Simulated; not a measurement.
# Quasiparticle gap of TeMoS (1T monolayer (Janus))

Wanted: the fundamental gap of TeMoS (1T monolayer (Janus)) with a many-body correction, and what it costs.

Calculated with an electronic-structure code; PBE, then G0W0 on it, plane waves, PAW.

**1. The starting structure**

The cell holds 3 atoms: 1 Mo, 1 S and 1 Te. Its edges and angles: a = 3.321 Å, b = 3.321 Å, c = 30.200 Å, α = 90.0°, β = 90.0°, γ = 120.0°. Vacuum lies along c.

The structure was relaxed with PBE. The runs that relaxed it are not among those shown. Spin-orbit coupling is left out unless a step names it. The Coulomb interaction is cut off across the vacuum.

**2. The PBE band structure**

Levels along a band path, at the cheap level, show where the edges lie and whether the meshes to come will hold them.

This step: DFT, PBE, plane waves, PAW; PAW set soft_1.

Contents of input.yaml:

```yaml
crystal:
  lattice:
    - [3.3210968775, 0.0, 0.0]
    - [-1.6605484387, 2.8761542643, 0.0]
    - [0.0, 0.0, 30.2]
  atoms:
    - { symbol: Mo, position: [0.0, 0.0, 0.5091389458] }
    - { symbol: S, position: [0.3333333333, 0.6666666667, 0.557704859] }
    - { symbol: Te, position: [0.6666666667, 0.3333333333, 0.442295141] }
  periodic: [true, true, false]
kpoints:
  mp_grid: { grid: [6, 6, 1] }
  band_path:
    path:
      - [0, 0, 0]
      - [0.5, 0, 0]
      - [0.3333333333333, 0.3333333333333, 0]
      - [0, 0, 0]
    npoints: 10
hamiltonian:
  xc: pbe
  pseudopotentials: { kind: paw, paw: { folder: soft_1 } }
scf:
  occupations: { method: fermi_dirac, width: 0.02 }
  n_extra_bands: 5
output:
  eigenvalues: true
  write_density: true
  write_potential: true
  elf: true
  volumetric_format: npy
```

Started as:

```sh
$ dft run input.yaml --threads 4 --pin off --max-ram 17510MiB --backend cpu --events-out ev --progress --plain --runs-dir out
```

Numbers of over 12 decimals in the logs are rounded to 6 here.

Output:

```text
scf.n_extra_bands = 5 over 18 filled bands (N_el = 36.0): the run solves 23 bands
Engine: dft, aarch64-unknown-linux-gnu
Pseudopotentials: kind: paw
Pseudopotential: Mo, paw, valence charge 14, recommended cutoff 420 eV (normal), soft_1/Mo.paw
Pseudopotential: S, paw, valence charge 6, recommended cutoff 420 eV (normal), soft_1/S.paw
Pseudopotential: Te, paw, valence charge 16, recommended cutoff 420 eV (normal), soft_1/Te.paw
Functional definition: PBE
  parameter kappa = 0.804
  parameter beta = 0.066725
  exchange = pbe_x(kappa = kappa, mu = beta*pi^2/3)
  correlation = pbe_c(beta = beta)
Crystal: 3 atoms, lattice volume = 288.470 Å³
Basis set: ecut = 420 eV, 5741 PW (Γ)
Bands: 23, of which v1, the nominal top of the filled ones, is band 18 counted from 1 (17 counted from 0)
Symmetry: 6 space group operations
Space group: P3m1 (ITA 156), of the structure as read, at distance tolerance 6.6e-5 Å
k-points: 7 of 36 (time reversal used)
Non-local potential: Mo, projectors of the file, l = 0: 3, l = 1: 2, l = 2: 2, l = 3: 1
Non-local potential: S, projectors of the file, l = 0: 2, l = 1: 2, l = 2: 1
Non-local potential: Te, projectors of the file, l = 0: 2, l = 1: 2, l = 2: 2, l = 3: 1
PAW form: soft (Blöchl's): semilocal exchange-correlation on the pseudo side does not see the compensation charge
PAW one-centre angular grid: Mo, 590 points (default); XC on 64 Gauss nodes
PAW one-centre angular grid: S, 110 points (default); XC on 64 Gauss nodes
PAW one-centre angular grid: Te, 590 points (default); XC on 64 Gauss nodes
Initial density: superposition of atomic densities (neutral atoms: chi_scale 0, normalization atom)
Initial wavefunctions: pseudopotential atomic-orbital guess
Functional: x = pbe(κ = 0.804, μ = 0.219515), c = pbe(β = 0.066725)
SCF iter   1: F=—  HF=-12840.384529 eV  |F-HF|=—  |Δ(HF+E_count)|=         —  Δρ=3.11e-2  dr2=5.70e0  ethr=3.10e-3  ⟨swp⟩=17.6  Hψ=1542  notcnv=0
preconditioner: auto → Resta (q_TF=auto, 1.929 Å⁻¹)  ε∞=2.2  [insulator: Δε(μ)=0.283 eV  Ē_g=8.483 eV  σ=0.020 eV  W_gap=1.00  n_scr=18 (ndim 8)  ℏωp=9.3 eV  f_vac=0.746  D(μ)=0.02/eV (n_scr^D=0)  ε∞_Penn≈2.2  vacuum switching on, ρ_ref=5.2e-3 e/Å³]
SCF iter   2: F=—  HF=-12840.272165 eV  |F-HF|=—  |Δ(HF+E_count)|=   1.12e-1  Δρ=2.58e-2  dr2=1.31e1  ethr=3.10e-3  ⟨swp⟩=5.0  Hψ=522  notcnv=0  defer=1  recentre
preconditioner: auto → LDOS  [insulator: Δε(μ)=0.298 eV  Ē_g=7.526 eV  σ=0.020 eV  W_gap=0.65  n_scr=18 (ndim 8)  ℏωp=9.3 eV  f_vac=0.748  D(μ)=2.29/eV (n_scr^D=10)  ε∞_Penn≈2.5  β→1.0]
SCF iter   3: F=—  HF=-12839.448079 eV  |F-HF|=—  |Δ(HF+E_count)|=   8.24e-1  Δρ=1.51e-2  dr2=1.21e0  ethr=3.10e-3  ⟨swp⟩=5.1  Hψ=446  notcnv=0  defer=1
SCF iter   4: F=—  HF=-12839.237670 eV  |F-HF|=—  |Δ(HF+E_count)|=   2.10e-1  Δρ=1.86e-3  dr2=3.70e-2  ethr=3.10e-3  ⟨swp⟩=3.1  Hψ=312  notcnv=0  defer=2
SCF iter   5: F=—  HF=-12839.234098 eV  |F-HF|=—  |Δ(HF+E_count)|=   3.57e-3  Δρ=6.51e-4  dr2=4.57e-3  ethr=1.03e-4  ⟨swp⟩=4.7  Hψ=390  notcnv=0  defer=2
SCF iter   6: F=—  HF=-12839.234062 eV  |F-HF|=—  |Δ(HF+E_count)|=   3.56e-5  Δρ=2.49e-4  dr2=1.63e-4  ethr=1.27e-5  ⟨swp⟩=3.1  Hψ=300  notcnv=0  defer=2
SCF iter   7: F=—  HF=-12839.234116 eV  |F-HF|=—  |Δ(HF+E_count)|=   5.37e-5  Δρ=8.61e-5  dr2=4.62e-5  ethr=4.53e-7  ⟨swp⟩=3.4  Hψ=384  notcnv=0  defer=2
SCF iter   8: F=—  HF=-12839.234103 eV  |F-HF|=—  |Δ(HF+E_count)|=   1.28e-5  Δρ=1.76e-5  dr2=2.50e-6  ethr=1.28e-7  ⟨swp⟩=2.9  Hψ=221  notcnv=0  defer=2
SCF iter   9: F=—  HF=-12839.234103 eV  |F-HF|=—  |Δ(HF+E_count)|=   1.39e-7  Δρ=1.06e-5  dr2=3.92e-7  ethr=6.95e-9  ⟨swp⟩=3.7  Hψ=352  notcnv=0  defer=2
SCF iter  10: F=-12839.234103 eV  HF=-12839.234103 eV  |F-HF|=5.89e-8  |Δ(HF+E_count)|=   2.67e-8  Δρ=3.09e-6  dr2=6.78e-8  ethr=2.78e-10  ⟨swp⟩=9.6  Hψ=610  notcnv=0
SCF 1 converged in 10 iterations: F = -12839.234103 eV  dr2 = 6.78e-8
  greatest PAW one-centre occupation: 0.999 electrons in one spin orbital (limit 2), on the Mo atom at site 0 (counted from 0), in its partial waves of l = 0
NSCF: frozen V_eff on 31 k-points
WARN: The output density's exchange-correlation potential varies sharply where the density is thin. Do not read a vacuum level from v_tot or v_xc, or from such a field of the output density. On a cell that repeats whose density bears no net charge and no dipole along the vacuum's axis use v_es (v_loc + v_h of the components); under efield.dipole_correction with no amplitude use v_es + v_field, which holds any externa [...]
SCF converged after 10 iterations
Free energy (F): -12839.234103 eV
Harris-Foulkes:  -12839.234103 eV  (|F-HF|=5.89e-8)
Internal energy: -12839.234102 eV  (E = F + TS)
E sigma→0 (E₀):  -12839.234103 eV
Entropy (-TS):   -0.000001 eV (-0.000 meV/atom)
Fermi energy:    -4.563187 eV
--- Per-component energies (eV) ---
  E_band       = -973.140840
  E_kinetic    = 699.433600
  E_local      = -75242.612937  (includes V_loc(G=0)·N_el)
  E_nonlocal   = 249.492852
  E_hartree    = 37144.743060
  E_xc         = -387.064689
  E_vxc        = -403.669078  (∫ρ·V_xc dr)
  E_paw        = -8491.707447  (= ΣΔE_a)
  E_vpaw       = -565.239726  (= ΣTr[D̂ρ^β])
  E_aug_tail   = 0.000132  (compensation charges beyond the density's cutoff)
  E_ewald      = 33188.481328
  E_smearing   = -0.000001  (= −TS)
  E_closure    = -0.000000  (closes the sum)
  Σ components = -12839.234103   (vs F -12839.234103, Δ=0.00e0)
--- Band table (eV; the first three rows and the last of 7) ---
  k-point 0: bands = [... 14 lower, -8.0068, -5.3325, -5.3325, -5.1394, -3.4349, -3.4349, -1.4284, -0.8899, ... 1 higher]
  k-point 1: bands = [... 14 lower, -7.3997, -6.5651, -5.6591, -5.3111, -3.9332, -3.2484, -2.2728, -1.3315, ... 1 higher]
  k-point 2: bands = [... 14 lower, -8.0171, -7.5090, -6.0032, -5.5570, -4.1063, -3.5285, -1.7540, -1.4536, ... 1 higher]
  k-point 6: bands = [... 14 lower, -8.3686, -8.1113, -7.9172, -4.7811, -4.1631, -3.9355, -1.8022, -1.4507, ... 1 higher]
```

Elapsed: 4.2 s, on 4 threads of Arm Neoverse V1, shared host; peak memory 0.53 GiB; 16 s of CPU time.

This step gave:

- filled bands: 18
- gap: 0.2741 eV
- valence top at: K
- conduction bottom at: k = (0.267, 0.267, 0.000)
- least direct gap: 0.4300 eV
- cell height: 30.2 Å
- thickness between outer atoms: 3.485 Å
- ionisation potential (top face): 5.439 eV
- electron affinity (top face): 5.165 eV

The gap is indirect, with the least direct gap 0.16 eV higher.

The electronic bands at the labelled points (eV, zero at the top of the highest nominally filled band):

```csv
point,band 15,band 16,band 17,band 18,band 19,band 20,band 21,band 22
Γ,-3.23,-0.55,-0.55,-0.36,1.35,1.35,3.35,3.89
halfway,-3.13,-2.39,-0.92,-0.87,0.51,1.42,2.59,3.34
M,-3.40,-2.70,-1.39,-0.58,1.21,1.34,3.19,3.31
halfway,-3.71,-2.94,-2.55,-0.41,0.90,1.33,2.51,3.40
K,-3.59,-3.33,-3.14,0.00,0.62,0.85,2.98,3.33
halfway,-3.13,-2.33,-1.89,-0.56,0.46,1.32,2.30,3.14
Γ,-3.23,-0.55,-0.55,-0.36,1.35,1.35,3.35,3.89
```

ELF in the ca plane at fractional y = 0.000, with atoms of Mo within 0.2 Å of it. It is the smooth field of the valence electrons, not physical close to the nuclei.

Values, 5 rows by 16 columns, each cell a mean:
```
0.00 0.00 0.00 0.02 0.15 0.31 0.36 0.64 0.33 0.16 0.02 0.00 0.00 0.00 0.00 0.00
0.00 0.00 0.01 0.16 0.54 0.52 0.39 0.27 0.51 0.57 0.18 0.01 0.00 0.00 0.00 0.00
0.00 0.00 0.02 0.27 0.66 0.49 0.47 0.29 0.66 0.73 0.32 0.02 0.00 0.00 0.00 0.00
0.00 0.00 0.01 0.11 0.42 0.50 0.36 0.38 0.42 0.44 0.11 0.01 0.00 0.00 0.00 0.00
0.00 0.00 0.00 0.01 0.08 0.23 0.37 0.62 0.33 0.11 0.01 0.00 0.00 0.00 0.00 0.00
```
Columns run along c (16.0 Å, from fractional 0.27 to 0.80 of the cell), rows up along a (3.3 Å). Atoms in or near the plane, at fractional coordinates: Mo at (0.51, 0.00).

Valence density in the ca plane at fractional y = 0.000, with atoms of Mo within 0.2 Å of it. It is the smooth field of the valence electrons, not physical close to the nuclei.

Ten steps, logarithmic in the rise over the least value, from '0' (0.0 e/Å³) to '9' (7.0 e/Å³), each cell a mean:
```
00000000000011223479997421100000000000000000
00000000000112333357875332100000000000000000
00000000000123343334544433210000000000000000
00000000000134444333333443310000000000000000
00000000000134444332233444310000000000000000
00000000000123444333333443210000000000000000
00000000000122333346664332210000000000000000
00000000000012223468986422100000000000000000
00000000000011223479997421100000000000000000
```
Columns run along c (16.0 Å, from fractional 0.27 to 0.80 of the cell), rows up along a (3.3 Å). Atoms in or near the plane, at fractional coordinates: Mo at (0.51, 0.00).

**3. The quasiparticle correction**

G0W0 replaces the xc potential by the self-energy, built once from these orbitals. Only a window of levels is corrected, while the sums run over the empty bands that the input names. This step takes PAW set soft_1 files.

This step: G0W0 on PBE, plane waves, PAW; PAW set soft_1.

input.yaml, the sections that differ from step 2:

```yaml
kpoints:
  mp_grid: { grid: [6, 6, 1] }
scf:
  occupations: { method: fixed }
  convergence: { dr2_threshold: 1.0e-10 }
gw:
  n_empty_bands: 559
  ecut_chi: 90.0
  qp_bands: [v2, c2]
  qp_kpoints: band_edges
  screening: { model: contour_deformation }
# crystal, hamiltonian: as in step 2
# output: removed
```

Output:

```text
[...]
Crystal: 3 atoms, lattice volume = 288.470 Å³
Basis set: ecut = 420 eV, 5741 PW (Γ)
Bands: 22, of which v1, the nominal top of the filled ones, is band 18 counted from 1 (17 counted from 0)
Symmetry: 6 space group operations
[...]
k-points: 7 of 36 (time reversal used)
[...]
SCF iter   1: F=—  HF=-12840.383894 eV  |F-HF|=—  |Δ(HF+E_count)|=         —  Δρ=3.11e-2  dr2=5.69e0  ethr=3.10e-3  ⟨swp⟩=7.6  Hψ=932  notcnv=0  defer=14
[...]
SCF iter  16: F=-12839.234103 eV  HF=-12839.234103 eV  |F-HF|=2.91e-11  |Δ(HF+E_count)|=  3.64e-12  Δρ=3.84e-8  dr2=2.45e-11  ethr=1.00e-12  ⟨swp⟩=2.3  Hψ=382  notcnv=0
SCF 1 converged in 16 iterations: F = -12839.234103 eV  dr2 = 2.45e-11
[...]
NSCF: frozen V_eff on 7 k-points
G₀W₀ screening: q 1/7
[... further progress lines ...]
SCF converged after 16 iterations
Free energy (F): -12839.234103 eV
[...]
Internal energy: -12839.234103 eV  (E = F + TS)
E sigma→0 (E₀):  -12839.234103 eV
Fermi energy:    -4.780925 eV
[...]
--- Band table (eV; the first three rows and the last of 7) ---
  k-point 0: bands = [... 14 lower, -8.0067, -5.3323, -5.3323, -5.1393, -3.4348, -3.4348, -1.4283, -0.8898]
  k-point 1: bands = [... 14 lower, -7.3996, -6.5650, -5.6590, -5.3111, -3.9330, -3.2483, -2.2728, -1.3314]
  k-point 2: bands = [... 14 lower, -8.0170, -7.5089, -6.0031, -5.5569, -4.1062, -3.5284, -1.7539, -1.4535]
  k-point 6: bands = [... 14 lower, -8.3686, -8.1113, -7.9170, -4.7809, -4.1629, -3.9354, -1.8021, -1.4506]
--- G₀W₀: contour deformation, 8 samples at zero and on the imaginary axis and 2 off it, 36 q-points, 559 empty bands' worth ---
  eigenvalues of the whole cell's RPA ε∞ on this k-mesh (on a slab, of 1 + 4πα/V) = 1.1874, 11.5633, 11.5633; static W/v taken at q = 0 is 0.288692
  gw.qp_kpoints: band_edges: 7 of 7 stored k-points solved, in 1 pass; an edge of the gap read off the rows below is read off those points alone
  `?` marks the rows in doubt; gw_qp.tsv's column doubts and the gw_qp event give each row's grounds
    ik  band        ε_KS         Σx   Σc(E_QP)       V_xc       Z   E_QP_lin       E_QP  E_QP is
     0    17     -5.3323   -20.0360     0.5194   -19.7422  0.6169    -5.1112    -5.1067  root
     0    18     -5.1393   -17.5367     0.5409   -17.0242  0.6310    -5.1109    -5.1108  root
     0    19     -3.4348   -13.6771    -3.0812   -16.9369  0.6449    -3.2525    -3.2562  root
     0    20     -3.4348   -13.6771    -3.0812   -16.9369  0.6449    -3.2525    -3.2562  root
     1    17     -5.6590   -19.1731     0.6897   -18.6374  0.6107    -5.5083    -5.5049  root
     1    18     -5.3111   -18.4921     0.7600   -17.8012  0.6248    -5.2425    -5.2420  root
     1    19     -3.9330   -13.6420    -3.1450   -16.9724  0.6372    -3.7429    -3.7476  root
     1    20     -3.2483   -14.1736    -3.4637   -17.8326  0.6233    -3.0492    -3.0531  root
     2    17     -6.0031   -18.4644     1.3819   -17.1462  0.5960    -5.9400    -5.9394  root ?
     2    18     -5.5569   -17.7622     0.7211   -17.0392  0.6379    -5.5588    -5.5587  root
     2    19     -4.1062   -14.1963    -3.7879   -18.2928  0.6288    -3.7824    -3.7976  root
     2    20     -3.5284   -15.2153    -3.9860   -19.4958  0.6121    -3.2227    -3.2339  root
     3    17     -6.1691   -18.5023     1.6330   -16.9127  0.6026    -6.1257    -6.1256  root
     3    18     -5.3623   -16.5799     0.9657   -15.4668  0.6552    -5.5121    -5.5096  root
     3    19     -3.5683   -16.6804    -4.7261   -21.8174  0.5823    -3.1281    -3.1574  root ?
     3    20     -3.4378   -14.3684    -4.5844   -19.2561  0.5928    -3.1242    -3.1344  root ?
     4    17     -6.6708   -17.4831     1.5956   -15.7680  0.6641    -6.7926    -6.7903  root
     4    18     -5.3382   -18.1090     0.3860   -17.8182  0.6251    -5.2439    -5.2430  root
     4    19     -4.3231   -14.7729    -3.1187   -18.1678  0.6349    -4.0375    -4.0470  root
     4    20     -3.4600   -14.3103    -4.0355   -18.5941  0.5898    -3.2090    -3.2116  root ?
     5    17     -7.3350   -17.5254     2.3403   -14.9627  0.6378    -7.5628    -7.5574  root
     5    18     -5.1749   -17.3248     0.2133   -17.1582  0.6353    -5.1285    -5.1283  root
     5    19     -4.2012   -14.9505    -3.3530   -18.6072  0.6279    -3.8841    -3.8976  root
     5    20     -3.2858   -15.9790    -4.9109   -21.2497  0.5661    -2.9194    -2.9260  root ?
     6    17     -7.9170   -17.7131     2.1021   -15.4539  0.6344    -8.0751    -8.0742  root
     6    18     -4.7809   -16.7565    -0.7251   -17.6074  0.6353    -4.6562    -4.6551  root
     6    19     -4.1629   -15.7322    -2.9558   -18.9862  0.6278    -3.8525    -3.8648  root
     6    20     -3.9354   -15.4997    -4.1611   -20.0323  0.6111    -3.5421    -3.5639  root
```

The job ended after 7.6 min (4 threads; peak memory 5.7 GiB).

Numbers from this step:

| Item | Value |
| --- | --- |
| bands summed | 577 |
| plane waves in the screening matrix | 593 |
| q-points in the mesh | 36 |
| G0W0 gap on the mesh | 0.6081 eV |
| k of the valence top | 0.3333, 0.3333, 0 |
| k of the conduction bottom | 0.1667, 0.1667, 0 |
| starting gap on the mesh | 0.4578 eV |
| Z at the valence top | 0.6353 |
| Z at the conduction bottom | 0.6349 |
| least direct G0W0 gap on the computed points | 0.7903 eV |

The gap on the mesh goes from 0.46 eV to 0.61 eV, a correction of +0.15 eV. Between the two edge states, bare exchange in place of the xc potential would open the gap by 2.54 eV, and correlation takes back 2.39 eV. The start differs from the 0.27 eV found before because this mesh misses an edge.

(Part 1 of 2 ends here.)

[Paths, hosts, dates, memory and timing lines, banners, echoed tables and standing remarks are left out of the program output.]

[Logs are printed without paths, hosts, clocks, repeated set-up lines and the standing remarks that a program may print on its own settings, such as how far it seeks lower states.]

[Runs of the session that timed out or met a known fault of the program may be left out.]

[Cells called generated may have been cut or substituted from an entry of the Crystallography Open Database or the Materials Project.]

[Hosts, paths, dates, database ids (printed as entryN), source tags and the programs' standing remarks are cut or masked in the printed files.]
